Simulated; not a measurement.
# Zr8C7N (random rock-salt alloy of ZrC and ZrN): energy less the lowest against volume, fitted and tested on a withheld row

System: Zr8C7N (random rock-salt alloy of ZrC and ZrN), 32 Zr, 4 N and 28 C in the cell. Rock-salt ZrC, 2 x 2 x 2 conventional cells, 4 of 32 C sites given to N at random (x = 0.125), lattice by Vegard's rule (a = 4.683 A); displaced by a Gaussian of 0.02 A. From the study “Random rock-salt alloy of ZrC and ZrN: a scan of the volume by script”.

Method: Kohn-Sham DFT, PBE, PAW set soft_1, plane waves. With the ions carried along unrelaxed the modulus tends to lie above the relaxed one.

The atoms were relaxed once at the start and then carried along with the cell. A modulus read from these rows is that of clamped ions, which lies above the relaxed one where the sites aren't fixed by symmetry.

The table, with one value held back:

```csv
volume (Å³/atom),energy less the lowest (meV/atom)
12.323,21.1
12.708,1.7
13.094,0.0
13.479,?
13.864,40.5
14.249,78.5
14.634,126.3
```

What energy less the lowest should the row at volume = 13.479 Å³/atom hold? Fit a suitable law to the other rows.

**Law.** Energy against volume follows the Birch–Murnaghan form, which is a polynomial in the Eulerian strain: third order, a cubic in t = (V/13.479)^(−2/3) − 1. In symbols, E = c0 + c1 t + c2 t² + c3 t³, with energy less the lowest in meV/atom.

**Fit.** Least squares on 6 rows gives c0 = 13.689, c1 = -1078.95, c2 = 19408.9 and c3 = 998.525.

```csv
volume (Å³/atom),t,computed,fit,computed − fit
12.323,0.0616,21.1,21.11,-0.01
12.708,0.040049,1.7,1.67,0.03
13.094,0.019507,0.0,0.03,-0.03
13.864,-0.0186,40.5,40.47,0.03
14.249,-0.036358,78.5,78.53,-0.03
14.634,-0.053335,126.3,126.29,0.01
```

The slope vanishes at t = 0.02774, so the minimum lies at V = 13.479 × (1 + t)^(−3/2) = 12.94 Å³/atom. There B = V d²E/dV² = (4/9)(1 + t)² (d²E/dt²) / V = 227 GPa.

**Prediction.** At volume = 13.479 Å³/atom, t = 0, so the law predicts 13.69 meV/atom. The computed value is 13.7 meV/atom, within one unit of its last digit of the prediction. The row lies between fitted rows, so this is an interpolation. The miss is of the size of the rounding of the printed values.

Measured cost of this study's runs, whether or not they are used above (single point, PBE, Zr8C7N, 64 atoms, k-mesh 2×2×2, cutoff 420 eV): 7 runs, 54 to 66 s each, on 4 threads of Arm Neoverse V2, shared host.

[Logs are printed without paths, hosts, clocks, repeated set-up lines and the standing remarks that a program may print on its own settings, such as how far it seeks lower states.]

[Hosts, paths, dates, database ids (printed as entryN), source tags and the programs' standing remarks are cut or masked in the printed files.]

[Scripts of this kind were picked in part by their result: those with far moves, changed bonds, near-zero gaps or large misses at database cells are mostly left out.]
